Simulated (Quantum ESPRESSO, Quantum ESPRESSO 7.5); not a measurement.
## Ta(100), 5 layers against a metal electrode: a series in the charge of the slab

Aim: how the results for Ta(100), 5 layers against a metal electrode change with the charge of the slab.

Program: Quantum ESPRESSO 7.5. Level of theory: plane-wave DFT, PBE, GBRV ultrasoft pseudopotentials. Results are calculated unless marked as measured.

## Step 1: The structure

It takes space group Im-3m (No. 229, cubic). The conventional cell has a = 3.310 Å, b = 3.310 Å, c = 3.310 Å, α = 90.00°, β = 90.00°, γ = 90.00°. Nearest to Ta lie 8 Ta at 2.87 Å.

Set-up: The slab is relaxed neutral, then held. ESM with bc3: vacuum below and a metal electrode about 6 Å above the top atoms. Cold smearing of 0.02 Ry. Charges are set per cell from the starting area. The slabs take the lattice constants of the bulk relaxed by the same program.

Members 2, 3, 4.5, 6, 7 and 8 took the same steps and show in the table alone.

## Step 2: Variable-cell relaxation of the reference

The bulk crystal is relaxed in cell and atoms; the members are built on its lattice constants.

File ref.vc.in:

```
&control
  prefix = 'ref.vc'
  outdir = './out'
  pseudo_dir = './pseudo'
  nstep = 40
  forc_conv_thr = 0.0003
  calculation = 'vc-relax'
/
&system
  ibrav = 0
  nat = 1
  ntyp = 1
  ecutwfc = 50
  ecutrho = 250
  occupations = 'smearing'
  smearing = 'mv'
  degauss = 0.02
/
&electrons
  conv_thr = 1e-09
  mixing_beta = 0.4
  electron_maxstep = 120
/
&ions
/
&cell
  press_conv_thr = 0.3
/
ATOMIC_SPECIES
  Ta  180.9479  ta_pbe_v1.uspp.F.UPF
CELL_PARAMETERS angstrom
  -1.65500000000000 1.65500000000000 1.65500000000000
  1.65500000000000 -1.65500000000000 1.65500000000000
  1.65500000000000 1.65500000000000 -1.65500000000000
ATOMIC_POSITIONS crystal
  Ta  0.000000000000 0.000000000000 0.000000000000
K_POINTS automatic
  17 17 17 0 0 0
```

On the command line:

```
> OMP_NUM_THREADS=1 mpirun -n 4 pw.x -nk 4 -in ref.vc.in > ref.vc.out
```

Output:

```text
Program PWSCF v.7.5 starts
[citation notice left out]

     Parallel version (MPI & OpenMP), running on       4 processor cores
     Number of MPI processes:                 4
     Threads/MPI process:                     1

     MPI processes distributed on     1 nodes
[...]
Current dimensions of program PWSCF are:
     Max number of different atomic species (ntypx) = 10
     Max number of k-points (npk) =  40000
     Max angular momentum in pseudopotentials (lmaxx) =  4
     Message from routine setup:
     using ibrav=0 with symmetry is DISCOURAGED, use correct ibrav instead

     K-points division:     npool     =       4
     Subspace diagonalization in iterative solution of the eigenvalue problem:
     a serial algorithm will be used

     G-vector sticks info
     --------------------
     sticks:   dense  smooth     PW     G-vecs:    dense   smooth      PW
     Sum         553     449    151                 8151     5895    1157

     Using Slab Decomposition

     bravais-lattice index     =            0
     lattice parameter (alat)  =       5.4170  a.u.
     unit-cell volume          =     122.3631 (a.u.)^3
     number of atoms/cell      =            1
     number of atomic types    =            1
     number of electrons       =        13.00
     number of Kohn-Sham states=           11
     kinetic-energy cutoff     =      50.0000  Ry
     charge density cutoff     =     250.0000  Ry
     scf convergence threshold =      1.0E-09
     mixing beta               =       0.4000
     number of iterations used =            8  plain     mixing
     energy convergence thresh.=      1.0E-04
     force convergence thresh. =      3.0E-04
     press convergence thresh. =      3.0E-01
     Exchange-correlation= SLA  PW   PBE  PBE
                           (   1   4   3   4   0   0   0)
     nstep                     =           40

     celldm(1)=   5.416983  celldm(2)=   0.000000  celldm(3)=   0.000000
     celldm(4)=   0.000000  celldm(5)=   0.000000  celldm(6)=   0.000000

     crystal axes: (cart. coord. in units of alat)
               a(1) = (  -0.577350   0.577350   0.577350 )
               a(2) = (   0.577350  -0.577350   0.577350 )
               a(3) = (   0.577350   0.577350  -0.577350 )

     reciprocal axes: (cart. coord. in units 2 pi/alat)
               b(1) = ( -0.000000  0.866025  0.866025 )
               b(2) = (  0.866025 -0.000000  0.866025 )
               b(3) = (  0.866025  0.866025  0.000000 )

     PseudoPot. # 1 for Ta read from file:
     ./pseudo/ta_pbe_v1.uspp.F.UPF
     Pseudo is Ultrasoft + core correction, Zval = 13.0
     Generated by new atomic code, or converted to UPF format
     Using radial grid of  921 points,  7 beta functions with:
                l(1) =   0
                l(2) =   0
                l(3) =   1
                l(4) =   1
                l(5) =   2
                l(6) =   2
                l(7) =   3
     Q(r) pseudized with  6 coefficients,  rinner =    1.300   1.300   1.300
                                                       1.300   1.300   1.300
                                                       1.300

     atomic species   valence    mass     pseudopotential
     Ta               13.00   180.94790     Ta( 1.00)

     48 Sym. Ops., with inversion, found

   Cartesian axes

     site n.     atom                  positions (alat units)
         1        Ta     tau(   1) = (   0.0000000   0.0000000   0.0000000  )

     number of k points=   165  Marzari-Vanderbilt smearing, width (Ry)=  0.0200

     Number of k-points >= 100: set verbosity='high' to print them.

     Dense  grid:     8151 G-vectors     FFT dimensions: (  27,  27,  27)

     Smooth grid:     5895 G-vectors     FFT dimensions: (  25,  25,  25)

     Estimated max dynamical RAM per process >      26.85 MB

     Estimated total dynamical RAM >     101.41 MB

     Initial potential from superposition of free atoms

     starting charge      12.9989, renormalised to      13.0000

     negative rho (up, down):  9.626E-02 0.000E+00
     Starting wfcs are   13 randomized atomic wfcs

     total cpu time spent up to now is        1.0 secs

     per-process dynamical memory:    21.0 Mb

     Self-consistent Calculation

     iteration #  1     ecut=    50.00 Ry     beta= 0.40
     Davidson diagonalization with overlap
     ethr =  1.00E-02,  avg # of iterations =  2.9

     Threshold (ethr) on eigenvalues was too large:
     Diagonalizing with lowered threshold

     Davidson diagonalization with overlap
     ethr =  1.69E-04,  avg # of iterations =  2.2

     negative rho (up, down):  9.850E-02 0.000E+00

     total cpu time spent up to now is        1.9 secs

     total energy              =    -141.88144447 Ry
     estimated scf accuracy    <       0.02422228 Ry

     iteration #  2     ecut=    50.00 Ry     beta= 0.40
[...]
negative rho (up, down):  1.010E-01 0.000E+00

[...]
total energy              =    -141.88127051 Ry
     estimated scf accuracy    <       0.00416303 Ry

     iteration #  3     ecut=    50.00 Ry     beta= 0.40
[...]
negative rho (up, down):  1.025E-01 0.000E+00

[...]
total energy              =    -141.88190320 Ry
     estimated scf accuracy    <       0.00019562 Ry

     iteration #  4     ecut=    50.00 Ry     beta= 0.40
[...]
negative rho (up, down):  1.024E-01 0.000E+00

[...]
total energy              =    -141.88191322 Ry
     estimated scf accuracy    <       0.00001978 Ry

     iteration #  5     ecut=    50.00 Ry     beta= 0.40
[...]
negative rho (up, down):  1.024E-01 0.000E+00

[...]
total energy              =    -141.88191540 Ry
     estimated scf accuracy    <       0.00000067 Ry

     iteration #  6     ecut=    50.00 Ry     beta= 0.40
[...]
negative rho (up, down):  1.024E-01 0.000E+00

[...]
total energy              =    -141.88191561 Ry
     estimated scf accuracy    <          5.9E-09 Ry

     iteration #  7     ecut=    50.00 Ry     beta= 0.40
[...]
negative rho (up, down):  1.024E-01 0.000E+00

[...]
total energy              =    -141.88191560 Ry
     estimated scf accuracy    <          8.2E-09 Ry

     iteration #  8     ecut=    50.00 Ry     beta= 0.40
[...]
negative rho (up, down):  1.024E-01 0.000E+00

[...]
the Fermi energy is    18.3476 ev

!    total energy              =    -141.88194644 Ry
     estimated scf accuracy    <          1.6E-13 Ry
     smearing contrib. (-TS)   =       0.00066156 Ry
     internal energy E=F+TS    =    -141.88260800 Ry

     The total energy is F=E-TS. E is the sum of the following terms:
     one-electron contribution =     -15.77813373 Ry
     hartree contribution      =      14.27880689 Ry
     xc contribution           =     -42.25455700 Ry
     ewald contribution        =     -98.12872416 Ry

     convergence has been achieved in   4 iterations

     negative rho (up, down):  1.023E-01 0.000E+00

     Forces acting on atoms (cartesian axes, Ry/au):

     atom    1 type  1   force =     0.00000000    0.00000000    0.00000000

     Total force =     0.000000     Total SCF correction =     0.000000

     Computing stress (Cartesian axis) and pressure

     negative rho (up, down):  1.023E-01 0.000E+00
          total   stress  (Ry/bohr**3)                   (kbar)     P=       -0.00
  -0.00000001   0.00000000   0.00000000           -0.00        0.00        0.00
   0.00000000  -0.00000001   0.00000000            0.00       -0.00        0.00
   0.00000000   0.00000000  -0.00000001            0.00        0.00       -0.00

     Energy error            =      4.9E-08 Ry
     Gradient error          =      0.0E+00 Ry/Bohr
     Cell gradient error     =      1.4E-03 kbar

     bfgs converged in   3 scf cycles and   2 bfgs steps
     (criteria: energy <  1.0E-04 Ry, force <  3.0E-04 Ry/Bohr, cell <  3.0E-01 kbar)

     End of BFGS Geometry Optimization

     Final enthalpy           =    -141.8819464446 Ry

     File ./out/ref.vc.bfgs deleted, as requested
Begin final coordinates
     new unit-cell volume =    123.10379 a.u.^3 (    18.24210 Ang^3 )
     density =     16.47130 g/cm^3

CELL_PARAMETERS (angstrom)
  -1.658332474   1.658332474   1.658332474
   1.658332474  -1.658332474   1.658332474
   1.658332474   1.658332474  -1.658332474

ATOMIC_POSITIONS (crystal)
Ta               0.0000000000        0.0000000000        0.0000000000
End final coordinates

[...]
Final scf calculation at the relaxed structure.
     The G-vectors are recalculated for the final unit cell
     Results may differ from those at the preceding step.

     G-vector sticks info
     --------------------
     sticks:   dense  smooth     PW     G-vecs:    dense   smooth      PW
     Sum         553     449    151                 8247     5895    1157

     Using Slab Decomposition

     bravais-lattice index     =            0
     lattice parameter (alat)  =       5.4170  a.u.
     unit-cell volume          =     123.1038 (a.u.)^3
     number of atoms/cell      =            1
     number of atomic types    =            1
     number of electrons       =        13.00
     number of Kohn-Sham states=           11
     kinetic-energy cutoff     =      50.0000  Ry
     charge density cutoff     =     250.0000  Ry
     scf convergence threshold =      1.0E-11
     mixing beta               =       0.4000
     number of iterations used =            8  plain     mixing
     press convergence thresh. =      3.0E-01
     Exchange-correlation= SLA  PW   PBE  PBE
                           (   1   4   3   4   0   0   0)

     celldm(1)=   5.416983  celldm(2)=   0.000000  celldm(3)=   0.000000
     celldm(4)=   0.000000  celldm(5)=   0.000000  celldm(6)=   0.000000

     crystal axes: (cart. coord. in units of alat)
               a(1) = (  -0.578513   0.578513   0.578513 )
               a(2) = (   0.578513  -0.578513   0.578513 )
               a(3) = (   0.578513   0.578513  -0.578513 )

     reciprocal axes: (cart. coord. in units 2 pi/alat)
               b(1) = ( -0.000000  0.864285  0.864285 )
               b(2) = (  0.864285 -0.000000  0.864285 )
               b(3) = (  0.864285  0.864285  0.000000 )

     PseudoPot. # 1 for Ta read from file:
     ./pseudo/ta_pbe_v1.uspp.F.UPF
     Pseudo is Ultrasoft + core correction, Zval = 13.0
     Generated by new atomic code, or converted to UPF format
     Using radial grid of  921 points,  7 beta functions with:
                l(1) =   0
                l(2) =   0
                l(3) =   1
                l(4) =   1
                l(5) =   2
                l(6) =   2
                l(7) =   3
     Q(r) pseudized with  6 coefficients,  rinner =    1.300   1.300   1.300
                                                       1.300   1.300   1.300
                                                       1.300

     atomic species   valence    mass     pseudopotential
     Ta               13.00   180.94790     Ta( 1.00)

     48 Sym. Ops., with inversion, found

   Cartesian axes

     site n.     atom                  positions (alat units)
         1        Ta     tau(   1) = (   0.0000000   0.0000000   0.0000000  )

     number of k points=   165  Marzari-Vanderbilt smearing, width (Ry)=  0.0200

     Number of k-points >= 100: set verbosity='high' to print them.

     Dense  grid:     8247 G-vectors     FFT dimensions: (  27,  27,  27)

     Smooth grid:     5895 G-vectors     FFT dimensions: (  25,  25,  25)

     Estimated max dynamical RAM per process >      27.12 MB

     Estimated total dynamical RAM >     102.43 MB

     Initial potential from superposition of free atoms

     starting charge      12.9989, renormalised to      13.0000

     negative rho (up, down):  9.615E-02 0.000E+00
     Starting wfcs are   13 randomized atomic wfcs

     total cpu time spent up to now is       11.4 secs

     per-process dynamical memory:    34.5 Mb

     Self-consistent Calculation

     iteration #  1     ecut=    50.00 Ry     beta= 0.40
     Davidson diagonalization with overlap
     c_bands:  1 eigenvalues not converged
     ethr =  1.00E-06,  avg # of iterations =  9.8

     negative rho (up, down):  9.840E-02 0.000E+00

     total cpu time spent up to now is       12.3 secs

     total energy              =    -141.88126553 Ry
     estimated scf accuracy    <       0.02508164 Ry

[...]
iteration # 11     ecut=    50.00 Ry     beta= 0.40
[...]
negative rho (up, down):  1.023E-01 0.000E+00

[...]
End of self-consistent calculation

     Number of k-points >= 100: set verbosity='high' to print the bands.

     the Fermi energy is    18.3476 ev

!    total energy              =    -141.88196251 Ry
     estimated scf accuracy    <          3.6E-14 Ry
     smearing contrib. (-TS)   =       0.00066156 Ry
     internal energy E=F+TS    =    -141.88262407 Ry

     The total energy is F=E-TS. E is the sum of the following terms:
     one-electron contribution =     -15.77818889 Ry
     hartree contribution      =      14.27884510 Ry
     xc contribution           =     -42.25455611 Ry
     ewald contribution        =     -98.12872416 Ry

     convergence has been achieved in  11 iterations

     negative rho (up, down):  1.023E-01 0.000E+00

     Forces acting on atoms (cartesian axes, Ry/au):

     atom    1 type  1   force =     0.00000000    0.00000000    0.00000000

     Total force =     0.000000     Total SCF correction =     0.000000

     Computing stress (Cartesian axis) and pressure

     negative rho (up, down):  1.023E-01 0.000E+00
          total   stress  (Ry/bohr**3)                   (kbar)     P=        0.19
   0.00000126  -0.00000000   0.00000000            0.19       -0.00        0.00
  -0.00000000   0.00000126   0.00000000           -0.00        0.19        0.00
   0.00000000   0.00000000   0.00000126            0.00        0.00        0.19

[...]
=------------------------------------------------------------------------------=
   JOB DONE.
=------------------------------------------------------------------------------=
```

The job ended after 18 s (4 MPI ranks of Intel Xeon Platinum 8488C (Sapphire Rapids), shared host; peak memory 0.3 GiB).

Step by step:

```
step  energy less that of the first step (eV)  largest force (eV/Å)  volume (Å³)
   1                                   0.0000                0.0000        18.13
   2                                  -0.0004                0.0000        18.25
   3                                  -0.0004                0.0000        18.24
   4                                  -0.0006                0.0000        18.24
```

| conventional cell, symmetrised | before | after | change |
| --- | --- | --- | --- |
| a (Å) | 3.310 | 3.317 | +0.2 % |
| b (Å) | 3.310 | 3.317 | +0.2 % |
| c (Å) | 3.310 | 3.317 | +0.2 % |
| volume (Å³/atom) | 18.13 | 18.24 | +0.6 % |

Final coordinates:

```
Ta
1.0
    -1.65833    1.65833    1.65833
     1.65833   -1.65833    1.65833
     1.65833    1.65833   -1.65833
Ta
1
Direct
  0.00000 0.00000 0.00000
```

 The last row is no step: it is a fresh SCF in the final cell with a new plane-wave basis, -0 meV from the row before.

Read from the output:

- free energy: -1930.4024 eV
- Fermi energy: 18.35 eV

(Continued in part 2 of 4.)

[Logs are printed without paths, hosts, clocks, repeated set-up lines and the standing remarks that a program may print on its own settings, such as how far it seeks lower states.]

[Hosts, paths, dates, database ids (printed as entryN), source tags and the programs' standing remarks are cut or masked in the printed files.]

[Maps of the electrostatic potential energy from the unnamed code leave out the sawtooth potential of an applied field or a dipole correction, so their vacuum need not be flat; planar profiles and work functions include it.]
